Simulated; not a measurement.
# Simulated STM of Au(110)-(2x1)-Na surface alloy, part 3 of 3

Wanted: filled- and empty-state images of Au(110)-(2x1)-Na surface alloy.

Plane-wave DFT, PBE-D3(BJ), built-in PAW (the session's first sound run).

So far, work function, upper face (eV): step 2 (relaxing the slab) 3.04.

### 3. Images and spectra (continued)

Level of this step: plane-wave DFT, PBE-D3(BJ), built-in PAW; Tersoff-Hamann images.

Band density in the cb plane at fractional x = 0.000, with atoms of Au and Na within 0.2 Å of it.

Values in units of 1e-2 Å⁻³, 8 rows by 16 columns, each cell a mean:
```
0.4 1.5 2.8 0.4 2.3 3.0 0.4 1.7 1.5 0.6 0.1 0.0 0.0 0.0 0.0 0.0
0.2 0.9 0.8 0.3 0.6 0.7 0.3 0.5 0.8 0.4 0.1 0.0 0.0 0.0 0.0 0.0
0.3 1.0 1.2 0.3 0.6 1.3 0.4 0.3 0.3 0.2 0.0 0.0 0.0 0.0 0.0 0.0
0.5 1.7 3.9 0.4 1.4 4.3 0.6 0.2 0.4 0.1 0.0 0.0 0.0 0.0 0.0 0.0
0.4 1.5 3.0 0.4 1.2 3.5 0.6 0.2 0.3 0.1 0.0 0.0 0.0 0.0 0.0 0.0
0.3 0.9 0.8 0.3 0.5 0.8 0.4 0.4 0.4 0.2 0.1 0.0 0.0 0.0 0.0 0.0
0.3 1.0 1.1 0.3 0.9 1.1 0.3 0.6 0.9 0.4 0.1 0.0 0.0 0.0 0.0 0.0
0.5 1.7 3.7 0.4 2.8 3.8 0.5 2.6 1.9 0.7 0.1 0.0 0.0 0.0 0.0 0.0
```
Columns run along c (16.0 Å, from fractional 0.28 to 0.95 of the cell), rows up along b (5.8 Å). Atoms in or near the plane, at fractional coordinates: Au at (0.36, 0.00), Au at (0.36, 0.50), Au at (0.48, 0.00), Au at (0.49, 0.50), Au at (0.60, 0.00), Na at (0.63, 0.50).

Band density in the cb plane at fractional x = 0.000, with atoms of Au and Na within 0.2 Å of it.

Ten steps, logarithmic in the rise over the least value, from '0' (0.00 Å⁻³) to '9' (0.25 Å⁻³), each cell a mean:
```
24677898634789987436787776431100000000000000
23565775423568865323465565421000000000000000
12444554322345543222344554321000000000000000
12344443322233333222334443211000000000000000
12345554322334554322233332211000000000000000
13455775422357775432221112110000000000000000
23566886532467876432212421110000000000000000
23566897532467986432213421110000000000000000
13456786422457875432212211110000000000000000
12455664322346664332222222210000000000000000
12344443322233443322333333211000000000000000
12344443322334433222334443321000000000000000
23455664322456654322344554321000000000000000
24566886533678876424676665421000000000000000
24688999734899998437898876431100000000000000
```
Columns run along c (16.0 Å, from fractional 0.28 to 0.95 of the cell), rows up along b (5.8 Å). Atoms in or near the plane, at fractional coordinates: Au at (0.36, 0.00), Au at (0.36, 0.50), Au at (0.48, 0.00), Au at (0.49, 0.50), Au at (0.60, 0.00), Na at (0.63, 0.50).

By hand: a state at energy E under a flat barrier decays with κ = 0.512 √(barrier in eV) Å⁻¹. For the window at +0.2 V the mean barrier is 3.03 − (+0.10) = 2.93 eV, so κ = 0.88 Å⁻¹ for states at the zone centre; the fit gives 1.05 Å⁻¹. It is larger, as for states with momentum along the surface, which decay faster.

Over the biases and setpoints the corrugation runs from 0.14 to 0.44 Å.

### 4. The same run with other settings

A run with a changed input: it repeats the earlier run that gave the images with kpoints.mp_grid.grid from [14, 10, 1] to [4, 3, 1]; its output block differs too.

The input, input.yaml:

```yaml
crystal:
  lattice:
    - [4.08, 0.0, 0.0]
    - [0.0, 5.7699913345, 0.0]
    - [0.0, 0.0, 23.5499913345]
  atoms:
    - { symbol: Au, position: [0.0, 0.0, 0.3609343154] }
    - { symbol: Au, position: [0.0, 0.5, 0.3609343154] }
    - { symbol: Au, position: [0.5, 0.25, 0.4221868999] }
    - { symbol: Au, position: [0.5, 0.75, 0.4221868999] }
    - { symbol: Au, position: [0.0, 0.0, 0.4826126068] }
    - { symbol: Au, position: [0.0, 0.5, 0.4900609484] }
    - { symbol: Au, position: [0.5, 0.2556548123, 0.5518879392] }
    - { symbol: Au, position: [0.5, 0.7443451877, 0.5518879392] }
    - { symbol: Au, position: [0.0, 0.0, 0.6021806668] }
    - { symbol: Na, position: [0.0, 0.5, 0.627457988] }
kpoints:
  mp_grid: { grid: [4, 3, 1] }
hamiltonian:
  xc: pbe
  dispersion: d3bj
scf:
  occupations: { method: fermi_dirac, width: 0.05 }
  convergence: { dr2_threshold: 1.0e-09 }
  n_extra_bands: 22
efield:
  axis: 3
  dipole_correction: true
  ramp_position: 0.97
  ramp_width: 0.06
output:
  band_densities: [{ e_range: [-0.7, 0] }, { e_range: [0, 0.7] }]
  write_potential: true
  write_density: true
  volumetric_format: npy
```

The run is started by

```sh
> dft run input.yaml --threads 4 --pin off --max-ram 6144MiB --backend cpu --events-out ev --progress --plain --runs-dir out
```

Numbers of over 12 decimals in the logs are rounded to 6 here.

Output:

```text
[...]
Crystal: 10 atoms, lattice volume = 554.404 Å³
Basis set: ecut = 420 eV, 10853 PW (Γ)
Bands: 112, of which v1, the nominal top of the filled ones, is band 90 counted from 1 (89 counted from 0)
Symmetry: 4 space group operations
[...]
k-points: 6 of 12
[...]
SCF iter   1: F=—  HF=-119833.182687 eV  |F-HF|=—  |Δ(HF+E_count)|=         —  Δρ=2.85e-3  dr2=5.17e-1  ethr=1.77e-3  p=0.169 e·Å  D=5.52e-2 V/Å  ΔV_dip=-1.30 eV  dr2_dipole=2.05e-1  V_vac-E_F(+/−)=3.21/4.51 eV  ⟨swp⟩=6.5  Hψ=2703  notcnv=0  defer=41
[...]
SCF iter  11: F=-119833.163567 eV  HF=-119833.163567 eV  |F-HF|=3.20e-10  |Δ(HF+E_count)|=   2.02e-9  Δρ=1.95e-7  dr2=2.51e-10  ethr=1.00e-12  p=0.249 e·Å  D=8.14e-2 V/Å  ΔV_dip=-1.92 eV  dr2_dipole=3.72e-11  V_vac-E_F(+/−)=3.07/4.98 eV  ⟨swp⟩=16.2  Hψ=2787  notcnv=0
SCF 1 converged in 11 iterations: F = -119833.163567 eV  dr2 = 2.51e-10
[...]
SCF converged after 11 iterations
Free energy (F): -119833.163567 eV
[...]
Internal energy: -119833.140408 eV  (E = F + TS)
E sigma→0 (E₀):  -119833.151987 eV
Entropy (-TS):   -0.023159 eV (-2.316 meV/atom)
Fermi energy:    3.068067 eV
Dipole field:    D = 0.081366 V/Å  (p = 0.249291 e·Å, saw-weighted, corrected)
Work function:   Φ+ = 3.0681 eV   Φ− = 4.9843 eV
[...]
--- Band table (eV; the first three rows and the last of 6) ---
  k-point 0: bands = [... 86 lower, 1.5307, 1.6128, 2.8454, 3.1085, 3.5123, 3.7432, 4.0368, 4.9708, ... 18 higher]
  k-point 1: bands = [... 86 lower, 1.1561, 1.2971, 1.4822, 1.9239, 3.0271, 4.1312, 5.6214, 5.9133, ... 18 higher]
  k-point 2: bands = [... 86 lower, 1.3168, 1.7499, 2.5960, 3.2730, 3.3002, 4.0321, 4.6200, 4.8305, ... 18 higher]
  k-point 5: bands = [... 86 lower, 1.2741, 2.1387, 2.1582, 2.3194, 2.6660, 3.6702, 3.9062, 4.2034, ... 18 higher]
--- Band densities, each state counted as filled ---
  window                                       electrons  max residual (eV)  cut levels
  e_range: [-0.7, 0]                            1.833333             2.8e-6           0
  e_range: [0, 0.7]                             2.833333             6.5e-5           0
```

Elapsed: 6 s, on 4 threads of Intel Xeon 6975P-C (Granite Rapids), shared host; peak memory 1.5 GiB; 23 s of CPU time.

```tsv
quantity	this run	earlier run	difference
work function, upper face (eV)	3.068	3.026	0.042
work function, lower face (eV)	4.984	4.952	0.033
dipole along the normal (e·Å)	0.2493	0.2505	-0.0013
decay constant at -0.7 V (Å⁻¹)	1.038	1.049	-0.011
corrugation at -0.7 V, setpoint from 3 Å (Å)	0.3633	0.2649	0.098
decay constant at +0.7 V (Å⁻¹)	0.7474	0.7942	-0.047
corrugation at +0.7 V, setpoint from 3 Å (Å)	0.3549	0.3615	-0.0065
```

What moves beyond 0.01 in its unit (for the dipole 0.5 % and 5e-5 e·Å, for corrugations under 0.1 Å a tenth of their size): corrugation at -0.7 V, setpoint from 3 Å (+0.0984 Å), decay constant at +0.7 V (-0.0468 Å⁻¹), work function, upper face (+0.0423 eV), work function, lower face (+0.0327 eV) and decay constant at -0.7 V (-0.0113 Å⁻¹), among others.

The change shows in the results, which are not taken further.

### 5. A changed input

An input spoilt on purpose, to show how the run answers: it repeats the earlier run that gave the images with scf.mixing to algorithm: anderson, beta: 0.001, ndim: 1, and scf.max_iter set to 75; its output block differs too.

input.yaml: that of step 4 with these lines changed.

```diff
@@ -17,3 +17,3 @@
 kpoints:
-  mp_grid: { grid: [4, 3, 1] }
+  mp_grid: { grid: [14, 10, 1] }
 hamiltonian:
@@ -25,2 +25,4 @@
   n_extra_bands: 22
+  mixing: { algorithm: anderson, beta: 0.001, ndim: 1 }
+  max_iter: 75
 efield:
```

Output:

```text
scf.n_extra_bands = 22 over 90 filled bands (N_el = 180.0): the run solves 112 bands
Engine: dft, x86_64-unknown-linux-gnu
Pseudopotentials: kind: paw
Pseudopotential: Au, paw, valence charge 19, recommended cutoff 420 eV (normal), Au.paw
Pseudopotential: Na, paw, valence charge 9, recommended cutoff 420 eV (normal), Na.paw
Functional definition: PBE
  parameter kappa = 0.804
  parameter beta = 0.066725
  exchange = pbe_x(kappa = kappa, mu = beta*pi^2/3)
  correlation = pbe_c(beta = beta)
Crystal: 10 atoms, lattice volume = 554.404 Å³
Basis set: ecut = 420 eV, 10853 PW (Γ)
Bands: 112, of which v1, the nominal top of the filled ones, is band 90 counted from 1 (89 counted from 0)
Symmetry: 4 space group operations
Space group: Pmm2 (ITA 25), of the structure as read, at distance tolerance 8.2e-5 Å
k-points: 48 of 140
Non-local potential: Au, projectors of the file, l = 0: 3, l = 1: 2, l = 2: 2, l = 3: 1
Non-local potential: Na, projectors of the file, l = 0: 3, l = 1: 2, l = 2: 1
PAW form: soft (Blöchl's): semilocal exchange-correlation on the pseudo side does not see the compensation charge
PAW one-centre angular grid: Au, 590 points (default); XC on 64 Gauss nodes
PAW one-centre angular grid: Na, 110 points (default); XC on 64 Gauss nodes
Initial density: superposition of atomic densities (neutral atoms: chi_scale 0, normalization atom), corrected by the library's trained network
Initial wavefunctions: pseudopotential atomic-orbital guess
Functional: x = pbe(κ = 0.804, μ = 0.219515), c = pbe(β = 0.066725)
SCF iter   1: F=—  HF=-119833.188769 eV  |F-HF|=—  |Δ(HF+E_count)|=         —  Δρ=2.41e-3  dr2=5.85e-1  ethr=1.77e-3  p=0.169 e·Å  D=5.52e-2 V/Å  ΔV_dip=-1.30 eV  dr2_dipole=2.55e-1  V_vac-E_F(+/−)=3.25/4.55 eV  ⟨swp⟩=6.8  Hψ=21921  notcnv=0  defer=362
efield: sawtooth ramp at fractional position 0.9700 (set: `efield.ramp_position`, or a place that a band, a saddle search or an elastic batch's reference lends), width 0.0600; the density the first Hamiltonian is built on has a dipole p = 0.169 e·Å; the dipole correction subtracts the counter field D = 5.52e-2 V/Å, which shifts the + side's vacuum level by -1.30 eV against the − side's; the planar-averaged density in the ramp window peaks in size at 1.4e-5 e/Å³
preconditioner: auto → LDOS  [metal: Δε(μ)=0.040 eV  Ē_g=9.689 eV  σ=0.050 eV  W_gap=0.20  n_scr=118 (ndim 1)  ℏωp=16.2 eV  f_vac=0.629  D(μ)=2.28/eV (n_scr^D=6)  β=0.001 kept]
SCF iter   2: F=—  HF=-119833.205484 eV  |F-HF|=—  |Δ(HF+E_count)|=   1.67e-2  Δρ=2.43e-3  dr2=5.77e-1  ethr=3.25e-4  p=0.169 e·Å  D=5.53e-2 V/Å  ΔV_dip=-1.30 eV  dr2_dipole=2.51e-1  V_vac-E_F(+/−)=3.25/4.55 eV  ⟨swp⟩=1.2  Hψ=6203  notcnv=0  defer=550
[...]
SCF iter   7: F=—  HF=-119833.207285 eV  |F-HF|=—  |Δ(HF+E_count)|=   1.16e-4  Δρ=2.42e-3  dr2=5.68e-1  ethr=3.17e-4  p=0.170 e·Å  D=5.55e-2 V/Å  ΔV_dip=-1.31 eV  dr2_dipole=2.47e-1  V_vac-E_F(+/−)=3.25/4.55 eV  ⟨swp⟩=1.0  Hψ=4706  notcnv=0  defer=553
SCF iter   8: F=—  HF=-119833.207171 eV  |F-HF|=—  |Δ(HF+E_count)|=   1.14e-4  Δρ=2.42e-3  dr2=5.66e-1  ethr=3.16e-4  p=0.170 e·Å  D=5.55e-2 V/Å  ΔV_dip=-1.31 eV  dr2_dipole=2.46e-1  V_vac-E_F(+/−)=3.25/4.56 eV  ⟨swp⟩=1.0  Hψ=4706  notcnv=0  defer=553
SCF iter   9: F=—  HF=-119833.207057 eV  |F-HF|=—  |Δ(HF+E_count)|=   1.15e-4  Δρ=2.42e-3  dr2=5.64e-1  ethr=3.15e-4  p=0.170 e·Å  D=5.55e-2 V/Å  ΔV_dip=-1.31 eV  dr2_dipole=2.46e-1  V_vac-E_F(+/−)=3.25/4.56 eV  ⟨swp⟩=1.0  Hψ=4706  notcnv=0  defer=553
[...]
SCF iter  69: F=—  HF=-119833.200912 eV  |F-HF|=—  |Δ(HF+E_count)|=   8.86e-5  Δρ=2.20e-3  dr2=4.65e-1  ethr=2.59e-4  p=0.177 e·Å  D=5.77e-2 V/Å  ΔV_dip=-1.36 eV  dr2_dipole=2.03e-1  V_vac-E_F(+/−)=3.23/4.59 eV  ⟨swp⟩=1.0  Hψ=4706  notcnv=0  defer=567
SCF iter  70: F=—  HF=-119833.200815 eV  |F-HF|=—  |Δ(HF+E_count)|=   9.63e-5  Δρ=2.20e-3  dr2=4.64e-1  ethr=2.59e-4  p=0.177 e·Å  D=5.78e-2 V/Å  ΔV_dip=-1.36 eV  dr2_dipole=2.02e-1  V_vac-E_F(+/−)=3.23/4.59 eV  ⟨swp⟩=1.0  Hψ=4706  notcnv=0  defer=567
SCF iter  71: F=—  HF=-119833.200729 eV  |F-HF|=—  |Δ(HF+E_count)|=   8.65e-5  Δρ=2.19e-3  dr2=4.62e-1  ethr=2.58e-4  p=0.177 e·Å  D=5.78e-2 V/Å  ΔV_dip=-1.36 eV  dr2_dipole=2.01e-1  V_vac-E_F(+/−)=3.23/4.59 eV  ⟨swp⟩=1.0  Hψ=4706  notcnv=0  defer=567
SCF iter  72: F=—  HF=-119833.200644 eV  |F-HF|=—  |Δ(HF+E_count)|=   8.49e-5  Δρ=2.19e-3  dr2=4.61e-1  ethr=2.57e-4  p=0.177 e·Å  D=5.78e-2 V/Å  ΔV_dip=-1.36 eV  dr2_dipole=2.01e-1  V_vac-E_F(+/−)=3.23/4.59 eV  ⟨swp⟩=1.0  Hψ=4706  notcnv=0  defer=568
SCF iter  73: F=—  HF=-119833.200175 eV  |F-HF|=—  |Δ(HF+E_count)|=   4.69e-4  Δρ=2.18e-3  dr2=4.59e-1  ethr=2.56e-4  p=0.177 e·Å  D=5.79e-2 V/Å  ΔV_dip=-1.36 eV  dr2_dipole=2.00e-1  V_vac-E_F(+/−)=3.23/4.59 eV  ⟨swp⟩=13.4  Hψ=20132  notcnv=0
SCF iter  74: F=—  HF=-119833.200079 eV  |F-HF|=—  |Δ(HF+E_count)|=   9.62e-5  Δρ=2.18e-3  dr2=4.58e-1  ethr=2.55e-4  p=0.177 e·Å  D=5.79e-2 V/Å  ΔV_dip=-1.36 eV  dr2_dipole=2.00e-1  V_vac-E_F(+/−)=3.23/4.59 eV  ⟨swp⟩=1.1  Hψ=10408  notcnv=0
SCF iter  75: F=—  HF=-119833.199983 eV  |F-HF|=—  |Δ(HF+E_count)|=   9.59e-5  Δρ=2.18e-3  dr2=4.56e-1  ethr=2.54e-4  p=0.178 e·Å  D=5.80e-2 V/Å  ΔV_dip=-1.36 eV  dr2_dipole=1.99e-1  V_vac-E_F(+/−)=3.23/4.59 eV  ⟨swp⟩=2.1  Hψ=12297  notcnv=0
WARN: efield: at this solve's end the planar-averaged density reaches -1.31e-5 e/Å³ inside the ramp window [0.9275, 0.0725] (bound 1e-5 e/Å³); by the running means of the window's planes the mean density over a ramp is at most 1.16e-5 e/Å³, which is held to the bound (the quickstart, § The vacuum guard, A window that rings); the window's nearer edge stands 6.79 Å from this solve's nearest atom along the axis. Its wor [...]
Error: did not converge after 75 iterations: dr2 = 4.56e-1 (threshold 1.00e-9), under the density mixer `anderson`; raise `scf.max_iter`, which need not help a stalled SCF, or adjust the mixing (`scf.mixing`) or, under a smearing, its width (`scf.occupations.width`, in either direction: another width is another result); this SCF holds its density and magnetisation to the symmetry operations that it keeps, and cannot  [...]
```

Elapsed: 1.9 min, on 4 threads; peak memory 2.6 GiB.

Residual by cycle:

cycle, log10 residual and a bar from the least value:
```
        1       -0.2 ##############################
        8       -0.2 ##########################
       14       -0.3 ########################
       21       -0.3 #####################
       28       -0.3 ##################
       35       -0.3 ################
       41       -0.3 #############
       48       -0.3 ##########
       55       -0.3 ########
       62       -0.3 #####
       68       -0.3 ###
       75       -0.3
```

No converged result was reached; the numbers in the log don't describe the system.

After 75 cycles the residual stands at 0.46, against 0.51 at cycle 38 and a least value of 0.46. The cap of 75 cycles in the input ended the loop.

The program's message: “Error: did not converge after 75 iterations: dr2 = 4.56e-1 (threshold 1.00e-9), under the density mixer `anderson`; raise `scf.max_iter`, which need not help a stalled SCF, or adjust the mixing (`scf. …”

The fault put into the input: mixing far too weak.

### 6. What came out

```yaml
work_function: 3.03 eV
filled_states_sample_bias_minus_0p2_v_setpoint_the_mean_density_at_3_a: corrugation 0.33 Å, highest over Au
filled_states_sample_bias_minus_0p2_v_setpoint_the_mean_density_at_4p5_a: corrugation 0.16 Å, highest over Au
filled_states_sample_bias_minus_0p7_v_setpoint_the_mean_density_at_3_a: corrugation 0.26 Å, highest over Au
filled_states_sample_bias_minus_0p7_v_setpoint_the_mean_density_at_4p5_a: corrugation 0.14 Å, highest over Au
filled_states_sample_bias_minus_1p5_v_setpoint_the_mean_density_at_3_a: corrugation 0.38 Å, highest over Au
filled_states_sample_bias_minus_1p5_v_setpoint_the_mean_density_at_4p5_a: corrugation 0.20 Å, highest over Au
empty_states_sample_bias_plus_0p2_v_setpoint_the_mean_density_at_3_a: corrugation 0.44 Å, highest over Au
empty_states_sample_bias_plus_0p2_v_setpoint_the_mean_density_at_4p5_a: corrugation 0.35 Å, highest over Au
empty_states_sample_bias_plus_0p7_v_setpoint_the_mean_density_at_3_a: corrugation 0.36 Å, highest over Au
empty_states_sample_bias_plus_0p7_v_setpoint_the_mean_density_at_4p5_a: corrugation 0.14 Å, highest over Au
empty_states_sample_bias_plus_1p5_v_setpoint_the_mean_density_at_3_a: corrugation 0.36 Å, highest over Au
empty_states_sample_bias_plus_1p5_v_setpoint_the_mean_density_at_4p5_a: corrugation 0.15 Å, highest over Na
```

The bright spots lie over Au in the filled states and over Au or, by bias and height, over Na in the empty states, with corrugations from 0.14 to 0.44 Å. Between 3 and 5 Å the density falls as exp(−2κz) with κ from 0.74 to 1.05 Å⁻¹, so the current drops by a factor of 4.4 to 8.2 per ångström. The Tersoff-Hamann model takes an s-wave tip and leaves out forces between tip and sample. The in-plane cell was held at the value typed in, not relaxed. Spin-orbit coupling is left out, which matters for the bands of elements this heavy.

[Logs are printed without paths, hosts, clocks, repeated set-up lines and the standing remarks that a program may print on its own settings, such as how far it seeks lower states.]

[Hosts, paths, dates, database ids (printed as entryN), source tags and the programs' standing remarks are cut or masked in the printed files.]
